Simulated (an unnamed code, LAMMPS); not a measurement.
# Glassy CaAl2Si6O16 (125 atoms): from LDA to hybrid functionals, part 2 of 4

Wanted: a ladder of functionals for glassy CaAl2Si6O16 (125 atoms) at one geometry.

unnamed code; Kohn-Sham DFT, PBE, PAW (set soft_2), plane waves.

The cell: 10 Al, 5 Ca, 80 O and 30 Si. The quench rate of 10 K/ps is orders of magnitude faster than experiment. The starting topology of bonds comes from the classical model. The Brillouin zone is sampled at Γ only, in a cell whose shortest periodic width is 12 Å.

So far. Step 3 (Plane-wave single point): The r.m.s. force component of 1.2 eV/Å and the pressure of 7.4 GPa set the scale for the differences below.

## Step 4: Functional HSE06

HSE06 mixes in a quarter of exact exchange at short range, which counters self-interaction, at a higher cost.

This step: Kohn-Sham DFT, HSE06, PAW (set soft_2), plane waves (unnamed code).

The input, input.yaml:

```yaml
crystal:
  lattice:
    - [11.75268, 0.0, 0.0]
    - [0.0, 11.75268, 0.0]
    - [0.0, 0.0, 11.75268]
  atoms:
    [... the 125 atom lines of step 3 ...]
kpoints:
  mp_grid: { grid: [1, 1, 1] }
hamiltonian:
  xc: hse06
scf:
  occupations: { method: fixed }
output:
  forces: true
  stress: true
  populations: true
  dos:
    method: { smearing: { sigma: 0.08 } }
    de: 0.1
    projected: { site_lists: { Al: [Al], Ca: [Ca], O: [O], Si: [Si] } }
  eigenvalues: true
```

Command:

```console
$ dft run input.yaml --threads 6 --pin off --max-ram 102400MiB --backend cuda --events-out ev --progress --plain --runs-dir out
```

What it wrote:

```text
Warning: output.stress: scf.convergence.dr2_threshold = 1e-7 eV (the SCF's general default) is looser than the 1.6e-9 eV advised for a printed stress (1e-10 eV for each atom of the cell: 125, of which 16 are counted). What an SCF threshold leaves in a stress goes as its square root, and in the free energy as the threshold itself, and one threshold admits the most on a small cell: [...]
Warning: output.stress: scf.exx.energy_threshold = 1e-6 eV is looser than the 1.6e-7 eV advised for a stress under a hybrid functional (1e-8 eV for each atom of the cell: 125, of which 16 are counted). Every SCF of the exchange loop can meet its threshold on dr2 while the loop round them stops early: [...]
exact exchange: scf.exx.singularity resolves to wigner_seitz, which cuts the screened interaction at the faces of the exchange supercell's Wigner-Seitz cell, so that each pair interacts once, at the shortest of its separations (the periodic images that this leaves out come, [...]
[...]
davidson cushion auto → on  (no smearing: the cushion is to keep the highest requested band from converging to the state above it; pin scf.eigensolver.cushion to override)
[...]
GPU FFT provider: cuFFT
GPU libraries: cuBLAS 13.8.2, cuFFT 12.4.0, cuSOLVER 12.3.4
Crystal: 125 atoms, lattice volume = 1623.345 Å³
Basis set: ecut = 420 eV, 31559 PW (Γ), exchange–correlation on 160×160×160 points (8 copies of the dense FFT grid, shifted against one another)
Bands: 465, of which v1, the nominal top of the filled ones, is band 340 counted from 1 (339 counted from 0)
Symmetry: 1 space group operations
[...]
k-points: 1
[...]
GPU buffer pool allocated for 512000 grid points (all kernels)
[...]
SCF iter   1: F=—  HF=-79066.749482 eV  |F-HF|=—  |Δ(HF+E_count)|=         —  Δρ=2.22e-3  dr2=1.08e-1  ethr=1.77e-3  ⟨swp⟩=10.0  Hψ=3410  notcnv=0  reapply=1
[...]
SCF iter   4: F=-79066.761032 eV  HF=-79066.761126 eV  |F-HF|=9.47e-5  |Δ(HF+E_count)|=   3.34e-3  Δρ=3.05e-4  dr2=1.08e-3  ethr=5.10e-7  ⟨swp⟩=4.0  Hψ=1328  notcnv=0
SCF 1 stopped early in 4 iterations: F = -79066.761032 eV  dr2 = 1.08e-3
[...]
GPU FFT provider: cuFFT
GPU libraries: cuBLAS 13.8.2, cuFFT 12.4.0, cuSOLVER 12.3.4
[...]
GPU buffer pool allocated for 512000 grid points (all kernels)
[...]
Exchange kernel: α = 0.2500, screened, ω = 0.2079 Å⁻¹, Wigner–Seitz truncation, v(0) = 972.4824 eV·Å³, q-mesh 1×1×1, nearest image of the exchange supercell L = 11.75 Å, pair-density grid 60×60×60, without the augmentation charges, whose exchange is taken in its separable form (sized by the pseudopotential files, [...]
Frozen-core exchange: fock
SCF iter   1: F=—  HF=-79083.976631 eV  |F-HF|=—  |Δ(HF+E_count)|=         —  Δρ=6.88e-3  dr2=7.05e-1  ethr=1.58e-6  ⟨swp⟩=10.0  Hψ=3307  notcnv=0  reapply=1
[...]
iter 7 solved again at ethr=1.52e-9 eV; its pass at ethr=6.61e-8 eV (dr2=1.03e-5 eV) is discarded
SCF iter   7: F=-79083.933158 eV  HF=-79083.933165 eV  |F-HF|=6.44e-6  |Δ(HF+E_count)|=   1.30e-4  Δρ=3.13e-5  dr2=1.36e-5  ethr=1.52e-9  ⟨swp⟩=4.0  Hψ=2218  notcnv=0
SCF 2 stopped early in 7 iterations: F = -79083.933158 eV  dr2 = 1.36e-5
  Residual-converged pass: ⟨swp⟩=4.0  Hψ=1245  notcnv=0  max |occ|·‖R‖ = 5.7e-6 eV (tolerance 6.7e-6 eV)  dr2=1.36e-5  dr2_onsite=7.84e-7  max |Δocc| = 0.0e0
[...]
hybrid outer 1: dexx = +2.427e-1 eV, tail = 2.66e-4 eV
GPU FFT provider: cuFFT
GPU libraries: cuBLAS 13.8.2, cuFFT 12.4.0, cuSOLVER 12.3.4
GPU buffer pool allocated for 512000 grid points (all kernels)
[...]
Frozen-core exchange: fock
SCF iter   1: F=—  HF=-79083.929899 eV  |F-HF|=—  |Δ(HF+E_count)|=         —  Δρ=3.13e-5  dr2=9.48e-6  ethr=1.95e-7  ⟨swp⟩=7.0  Hψ=1325  notcnv=0
[...]
SCF iter   5: F=-79083.929902 eV  HF=-79083.929902 eV  |F-HF|=2.21e-9  |Δ(HF+E_count)|=   9.09e-9  Δρ=5.35e-7  dr2=6.24e-9  ethr=5.35e-12 (applied; sched 1.86e-12)  ⟨swp⟩=8.0  Hψ=1167  notcnv=0
SCF 3 converged in 5 iterations: F = -79083.929902 eV  dr2 = 6.24e-9
[...]
hybrid outer 2: dexx = +3.479e-6 eV, tail = 5.80e-8 eV, Δε = 2.70e-3 eV (about 4.13e-5 eV left of the loop's levels), ΔF = 5.51e-3 eV/Å (tail 4.08e-4)
hybrid SCF converged: 2 outer / 12 inner (+4 warm-up), last move |dexx| = 3.48e-6 eV, tail = 5.80e-8 eV
Stability not checked: this state was not tested for a lower state beside it, because the functional holds exact exchange (a hybrid, or Hartree-Fock), whose exchange loop this test does not read (fock_operator; see scf.lower_state_search)
Free energy (F): -79083.929902 eV
Frozen-core exchange: fock
[...]
Internal energy: -79083.929902 eV  (E = F + TS)
E sigma→0 (E₀):  -79083.929902 eV
Fermi energy:    3.259405 eV
[...]
Σ components = -79083.929902   (vs F -79083.929902, Δ=0.00e0)
--- Forces (eV/Å), atoms counted from 1 ---
  atom   1  Al     3.00403708    -1.57811691    -1.09767724
  atom   2  Al    -1.12001822    -1.49055672    -1.60651692
  atom   3  Al    -0.61396593     1.05292851     0.70556872
  atom   4  Al     0.30625797    -0.83181418     0.28211788
[...]
atom 125  Si    -0.64958937     0.58814085     1.14711854
  max |Σ_I F_I| component: 5.40e-4 eV/Å
--- Stress (GPa, compression-positive) ---
        0.842080       0.851487       0.874776
        0.851481       5.198471       0.329470
        0.874777       0.329468       1.609411
  P = ⅓ Tr σ = 2.5500 GPa (25.500 kbar)
--- Band table (eV) ---
[...]
--- Löwdin populations: 125 sites ---
  site symbol       q [e]
     0     Al      1.6042
     1     Al      1.5848
     2     Al      1.7297
[...]
124     Si      2.1956
  spilling = 0.012670 (of n_electrons = 680.000000)
```

It took 47 s on 1 × NVIDIA H100 80GB HBM3 with 6 threads of AMD EPYC 7R13 (Zen 3), shared host; peak memory 5 GiB; 3.1 min of CPU time.

That memory is the host's; the program planned up to 5.4 GiB on the GPU.

The program notes that the exchange threshold is loose for the stress and the SCF threshold is loose for the stress.

Forces differ from the reference by 160 meV/Å r.m.s., 13 % of their size; the pressure by -4.8 GPa and the gap by +1.6 eV.

Numbers from this run:

```yaml
free_energy: -79083.9299 eV
free_energy_per_atom: -632.6714 eV/atom
scf_cycles: 16
pressure: 2.55 GPa
r_m_s_force_component: 1.198 eV/Å
longest_force: 5.921 eV/Å
fermi_energy: 3.259 eV
spacing_of_highest_filled_and_lowest_empty_level: 5.094 eV
spilling_of_the_projection: 0.01267
```

Length of the force by element and coordination:

```
element  coordination  atoms  mean length of the force (eV/Å)  spread  least   most
     Al           all     10                             2.32   0.894  0.930   3.68
     Al             4      9                             2.41   0.899  0.930   3.68
     Al             5      1                             1.52       0   1.52   1.52
     Ca           all      5                             1.03   0.310   0.67   1.44
     Ca             6      3                             1.22   0.255  0.862   1.44
     Ca             7      1                            0.815       0  0.815  0.815
     Ca             8      1                             0.67       0   0.67   0.67
      O           all     80                             1.57   0.853  0.384   4.60
      O             2     49                             1.50   0.901  0.406   4.60
      O             3     28                             1.78   0.726  0.503   3.69
      O             4      3                            0.756   0.264  0.384  0.966
     Si           all     30                             2.42    1.13  0.451   5.92
```

Löwdin charges by element and coordination (they lack the spilled electrons, 0.069 e an atom on average):

```
element  coordination  atoms  mean charge (e)  spread   least    most
     Al           all     10             1.39  0.0452    1.27    1.44
     Al             4      9             1.39  0.0463    1.27    1.44
     Al             5      1             1.43       0    1.43    1.43
     Ca           all      5             1.82   0.011    1.80    1.84
     Ca             6      3             1.83  0.0027    1.82    1.83
     Ca             7      1             1.84       0    1.84    1.84
     Ca             8      1             1.80       0    1.80    1.80
      O           all     80           -0.867  0.0579   -1.08  -0.791
      O             2     49           -0.853  0.0518   -1.03  -0.794
      O             3     28           -0.888  0.0624   -1.08  -0.791
      O             4      3           -0.899  0.0265  -0.935  -0.873
     Si           all     30             1.83  0.0307    1.76    1.89
```

States in the cell by windows of 1 eV, zero at the Fermi level; the larger projections on atomic orbitals stand beside the total:

```
from (eV)  to (eV)  total   O p  Si p
      -18      -17    6.4   0.1   0.8
      -17      -13    0.0   0.0   0.0
      -13      -12    0.3   0.2   0.0
      -12      -11    7.9   5.4   0.3
      -11      -10   11.6   8.1   0.7
      -10       -9   14.1  10.1   1.2
       -9       -8   27.0  20.1   3.4
       -8       -7   35.8  27.8   5.1
       -7       -6   35.7  28.5   3.8
       -6       -5   57.6  48.5   4.4
       -5       -4   67.6  60.4   2.9
       -4       -3   76.1  70.3   1.9
       -3       -2   72.4  68.4   1.2
       -2       -1   49.0  46.9   0.6
       -1        0   23.7  22.7   0.4
        0        1    0.9   0.9   0.0
        1        4    0.0   0.0   0.0
        4        5    0.1   0.0   0.0
```

The curve was stored every 0.100 eV, coarse against its broadening of 0.08 eV, so these counts are rough.

With fixed occupations the program's Fermi level is the highest filled level; weight inside the gap is the broadening of levels at its edges.

Between -26 and -18 eV lie 184 more states.

The levels nearest the highest filled one (over half full), pooled over k-points and spins:

```
level less the highest filled one (eV)  occupation
                                -0.535           2
                                -0.473           2
                                -0.328           2
                                -0.289           2
                                -0.119           2
                                     0           2
                                  5.09           0
                                  5.92           0
                                  6.21           0
                                  6.40           0
                                  6.46           0
                                  6.61           0
```

## Step 5: Functional r2SCAN (500 eV)

The meta-GGA r2SCAN uses the kinetic energy density as well as the density and its gradient. Besides, the cutoff goes from 420 to 500 eV.

This step: Kohn-Sham DFT, r2SCAN, PAW (set soft_2), plane waves (unnamed code).

Changes to input.yaml since step 4:

```diff
@@ -10,3 +10,3 @@
 hamiltonian:
-  xc: hse06
+  xc: r2scan
 scf:
```

What it wrote:

```text
[...]
GPU FFT provider: cuFFT
GPU libraries: cuBLAS 13.8.2, cuFFT 12.4.0, cuSOLVER 12.3.4
Crystal: 125 atoms, lattice volume = 1623.345 Å³
Basis set: ecut = 500 eV, 41347 PW (Γ), exchange–correlation on 360×360×360 points (64 copies of the dense FFT grid, shifted against one another)
Bands: 465, of which v1, the nominal top of the filled ones, is band 340 counted from 1 (339 counted from 0)
Symmetry: 1 space group operations
[...]
k-points: 1
[...]
GPU buffer pool allocated for 729000 grid points (all kernels)
[...]
SCF iter   1: F=—  HF=-79327.804425 eV  |F-HF|=—  |Δ(HF+E_count)|=         —  Δρ=7.58e-3  dr2=1.01e0  dr2_τ=1.02e1  ethr=1.77e-3  ⟨swp⟩=6.0  Hψ=1830  notcnv=0  defer=121
[...]
SCF iter   9: F=—  HF=-79331.443389 eV  |F-HF|=—  |Δ(HF+E_count)|=   3.20e-9  Δρ=3.03e-6  dr2=1.58e-7  dr2_τ=1.43e-8  ethr=2.73e-10  ⟨swp⟩=2.0  Hψ=633  notcnv=0  defer=123
SCF iter  10: F=-79331.443389 eV  HF=-79331.443389 eV  |F-HF|=9.71e-9  |Δ(HF+E_count)|=   4.31e-8  Δρ=1.28e-6  dr2=2.62e-8  dr2_τ=3.14e-9  ethr=1.47e-11  ⟨swp⟩=21.0  Hψ=3782  notcnv=0
SCF 1 converged in 10 iterations: F = -79331.443389 eV  dr2 = 2.62e-8
[...]
SCF converged after 10 iterations
Free energy (F): -79331.443389 eV
[...]
Internal energy: -79331.443389 eV  (E = F + TS)
E sigma→0 (E₀):  -79331.443389 eV
Fermi energy:    4.050508 eV
[...]
Σ components = -79331.443389   (vs F -79331.443389, Δ=0.00e0)
--- Forces (eV/Å), atoms counted from 1 ---
  atom   1  Al     3.00027538    -1.57092090    -1.05871169
  atom   2  Al    -1.12934609    -1.51267011    -1.68217322
  atom   3  Al    -0.56359623     1.02330608     0.64740412
  atom   4  Al     0.29551148    -0.84939096     0.25714222
[...]
atom 125  Si    -0.62938717     0.62815871     1.10872251
  max |Σ_I F_I| component: 2.56e-4 eV/Å
--- Stress (GPa, compression-positive) ---
        0.828245       0.894440       0.910902
        0.894422       5.170286       0.333942
        0.910915       0.333954       1.565925
  P = ⅓ Tr σ = 2.5215 GPa (25.215 kbar)
--- Band table (eV) ---
[...]
--- Löwdin populations: 125 sites ---
  site symbol       q [e]
     0     Al      1.6091
     1     Al      1.5886
     2     Al      1.7300
[...]
124     Si      2.1890
  spilling = 0.012630 (of n_electrons = 680.000000)
```

Wall time 5.4 s (1 × NVIDIA H100 80GB HBM3 with 6 threads); peak memory 1.5 GiB.

That memory is the host's; the program planned up to 5.7 GiB on the GPU.

Forces differ from the reference by 125 meV/Å r.m.s., 10 % of their size; the pressure by -4.9 GPa and the gap by +0.57 eV.

## Step 6: Functional LDA

LDA has no gradient correction and tends to overbind.

This step: Kohn-Sham DFT, LDA, PAW (set soft_2), plane waves (unnamed code).

Changes to input.yaml since step 5:

```diff
@@ -10,3 +10,3 @@
 hamiltonian:
-  xc: r2scan
+  xc: lda
 scf:
```

What it wrote:

```text
[...]
GPU FFT provider: cuFFT
GPU libraries: cuBLAS 13.8.2, cuFFT 12.4.0, cuSOLVER 12.3.4
Crystal: 125 atoms, lattice volume = 1623.345 Å³
Basis set: ecut = 420 eV, 31559 PW (Γ)
Bands: 465, of which v1, the nominal top of the filled ones, is band 340 counted from 1 (339 counted from 0)
Symmetry: 1 space group operations
[...]
k-points: 1
[...]
GPU buffer pool allocated for 512000 grid points (all kernels)
[...]
SCF iter   1: F=—  HF=-76820.145283 eV  |F-HF|=—  |Δ(HF+E_count)|=         —  Δρ=1.39e-2  dr2=2.89e0  ethr=1.77e-3  ⟨swp⟩=6.0  Hψ=1830  notcnv=0  defer=123
[...]
SCF iter   9: F=—  HF=-76819.298197 eV  |F-HF|=—  |Δ(HF+E_count)|=   2.64e-7  Δρ=5.50e-6  dr2=4.52e-7  ethr=3.19e-10  ⟨swp⟩=2.0  Hψ=619  notcnv=0  defer=122
SCF iter  10: F=-76819.298197 eV  HF=-76819.298197 eV  |F-HF|=2.04e-8  |Δ(HF+E_count)|=   4.82e-8  Δρ=1.32e-6  dr2=4.57e-8  ethr=1.47e-11  ⟨swp⟩=19.0  Hψ=3655  notcnv=0
SCF 1 converged in 10 iterations: F = -76819.298197 eV  dr2 = 4.57e-8
[...]
SCF converged after 10 iterations
Free energy (F): -76819.298197 eV
[...]
Internal energy: -76819.298197 eV  (E = F + TS)
E sigma→0 (E₀):  -76819.298197 eV
Fermi energy:    4.049978 eV
[...]
Σ components = -76819.298197   (vs F -76819.298197, Δ=0.00e0)
--- Forces (eV/Å), atoms counted from 1 ---
  atom   1  Al     2.88461180    -1.49678125    -0.99137935
  atom   2  Al    -1.06837036    -1.42483838    -1.61840933
  atom   3  Al    -0.52050910     0.96989121     0.59025572
  atom   4  Al     0.26741550    -0.82574585     0.29034874
[...]
atom 125  Si    -0.59165522     0.59605368     1.05824509
  max |Σ_I F_I| component: 2.36e-4 eV/Å
--- Stress (GPa, compression-positive) ---
       -1.623575       0.743185       0.831197
        0.743185       2.416172       0.289399
        0.831197       0.289399      -1.010002
  P = ⅓ Tr σ = -0.0725 GPa (-0.725 kbar)
--- Band table (eV) ---
[...]
--- Löwdin populations: 125 sites ---
  site symbol       q [e]
     0     Al      1.7115
     1     Al      1.6895
     2     Al      1.8352
[...]
124     Si      2.2976
  spilling = 0.013045 (of n_electrons = 680.000000)
```

It took 3 s on 1 × NVIDIA H100 80GB HBM3 with 6 threads; peak memory 1.2 GiB.

That memory is the host's; the program planned up to 4.9 GiB on the GPU.

Forces differ from the reference by 153 meV/Å r.m.s., 13 % of their size; the pressure by -7.5 GPa and the gap by -0.17 eV.

## Step 7: Functional PBE0

PBE0 mixes in a quarter of exact exchange at all ranges.

This step: Kohn-Sham DFT, PBE0, PAW (set soft_2), plane waves (unnamed code).

Changes to input.yaml since step 6:

```diff
@@ -10,3 +10,3 @@
 hamiltonian:
-  xc: lda
+  xc: pbe0
 scf:
```

What it wrote:

```text
[...]
GPU FFT provider: cuFFT
GPU libraries: cuBLAS 13.8.2, cuFFT 12.4.0, cuSOLVER 12.3.4
Crystal: 125 atoms, lattice volume = 1623.345 Å³
Basis set: ecut = 420 eV, 31559 PW (Γ), exchange–correlation on 160×160×160 points (8 copies of the dense FFT grid, shifted against one another)
Bands: 465, of which v1, the nominal top of the filled ones, is band 340 counted from 1 (339 counted from 0)
Symmetry: 1 space group operations
[...]
k-points: 1
[...]
GPU buffer pool allocated for 512000 grid points (all kernels)
[...]
SCF iter   1: F=—  HF=-79066.802523 eV  |F-HF|=—  |Δ(HF+E_count)|=         —  Δρ=2.22e-3  dr2=1.08e-1  ethr=1.77e-3  ⟨swp⟩=10.0  Hψ=3410  notcnv=0  reapply=1
[...]
SCF iter   4: F=-79066.814127 eV  HF=-79066.814223 eV  |F-HF|=9.58e-5  |Δ(HF+E_count)|=   3.35e-3  Δρ=3.05e-4  dr2=1.08e-3  ethr=5.10e-7  ⟨swp⟩=4.0  Hψ=1328  notcnv=0
SCF 1 stopped early in 4 iterations: F = -79066.814127 eV  dr2 = 1.08e-3
[...]
GPU FFT provider: cuFFT
GPU libraries: cuBLAS 13.8.2, cuFFT 12.4.0, cuSOLVER 12.3.4
[...]
GPU buffer pool allocated for 512000 grid points (all kernels)
[...]
Exchange kernel: α = 0.2500, full range, Wigner–Seitz truncation, v(0) = 4733.8740 eV·Å³, q-mesh 1×1×1, nearest image of the exchange supercell L = 11.75 Å, pair-density grid 60×60×60, without the augmentation charges, whose exchange is taken in its separable form (sized by the pseudopotential files, [...]
Frozen-core exchange: fock
SCF iter   1: F=—  HF=-79099.111781 eV  |F-HF|=—  |Δ(HF+E_count)|=         —  Δρ=6.55e-3  dr2=6.50e-1  ethr=1.59e-6  ⟨swp⟩=10.0  Hψ=3308  notcnv=0  reapply=1
[...]
SCF iter   7: F=-79099.162072 eV  HF=-79099.162075 eV  |F-HF|=3.21e-6  |Δ(HF+E_count)|=   7.22e-5  Δρ=3.00e-5  dr2=1.85e-5  ethr=1.10e-9  ⟨swp⟩=3.0  Hψ=2267  notcnv=0
SCF 2 stopped early in 7 iterations: F = -79099.162072 eV  dr2 = 1.85e-5
[...]
hybrid outer 1: dexx = +3.178e-1 eV, tail = 3.06e-4 eV
GPU FFT provider: cuFFT
GPU libraries: cuBLAS 13.8.2, cuFFT 12.4.0, cuSOLVER 12.3.4
GPU buffer pool allocated for 512000 grid points (all kernels)
[...]
Frozen-core exchange: fock
SCF iter   1: F=—  HF=-79099.159320 eV  |F-HF|=—  |Δ(HF+E_count)|=         —  Δρ=3.80e-5  dr2=1.63e-5  ethr=2.25e-7  ⟨swp⟩=7.0  Hψ=1299  notcnv=0
[...]
SCF iter   5: F=—  HF=-79099.159322 eV  |F-HF|=—  |Δ(HF+E_count)|=   8.95e-8  Δρ=1.32e-6  dr2=2.04e-8  ethr=7.97e-12 (applied; sched 3.68e-12)  ⟨swp⟩=12.0  Hψ=1675  notcnv=0
SCF iter   6: F=-79099.159322 eV  HF=-79099.159322 eV  |F-HF|=1.75e-9  |Δ(HF+E_count)|=   4.63e-9  Δρ=3.91e-7  dr2=2.08e-9  ethr=5.03e-12 (applied; sched 2.88e-12)  ⟨swp⟩=4.0  Hψ=1050  notcnv=0
SCF 3 converged in 6 iterations: F = -79099.159322 eV  dr2 = 2.08e-9
[...]
Free energy (F): -79099.159322 eV
Frozen-core exchange: fock
[...]
Internal energy: -79099.159322 eV  (E = F + TS)
E sigma→0 (E₀):  -79099.159322 eV
Fermi energy:    2.851171 eV
[...]
Σ components = -79099.159322   (vs F -79099.159322, Δ=0.00e0)
--- Forces (eV/Å), atoms counted from 1 ---
  atom   1  Al     2.99699394    -1.57905264    -1.09728996
  atom   2  Al    -1.12066635    -1.48830270    -1.60165488
  atom   3  Al    -0.61472813     1.05618023     0.71291011
  atom   4  Al     0.30551636    -0.82677818     0.28311381
[...]
atom 125  Si    -0.65098436     0.58425887     1.14562340
  max |Σ_I F_I| component: 5.04e-5 eV/Å
--- Stress (GPa, compression-positive) ---
        0.732205       0.852992       0.873078
        0.852984       5.092123       0.328790
        0.873080       0.328787       1.504040
  P = ⅓ Tr σ = 2.4428 GPa (24.428 kbar)
--- Band table (eV) ---
[...]
--- Löwdin populations: 125 sites ---
  site symbol       q [e]
     0     Al      1.6050
     1     Al      1.5857
     2     Al      1.7304
[...]
124     Si      2.1956
  spilling = 0.012658 (of n_electrons = 680.000000)
```

The job ended after 55 s (1 × NVIDIA H100 80GB HBM3 with 6 threads; peak memory 5 GiB; 3.3 min of CPU time).

That memory is the host's; the program planned up to 5.4 GiB on the GPU.

Forces differ from the reference by 163 meV/Å r.m.s., 13 % of their size; the pressure by -4.9 GPa and the gap by +2.4 eV.

(Part 2 of 4 ends here.)

[Logs are printed without paths, hosts, clocks, repeated set-up lines and the standing remarks that a program may print on its own settings, such as how far it seeks lower states.]

[Hosts, paths, dates, database ids (printed as entryN), source tags and the programs' standing remarks are cut or masked in the printed files.]
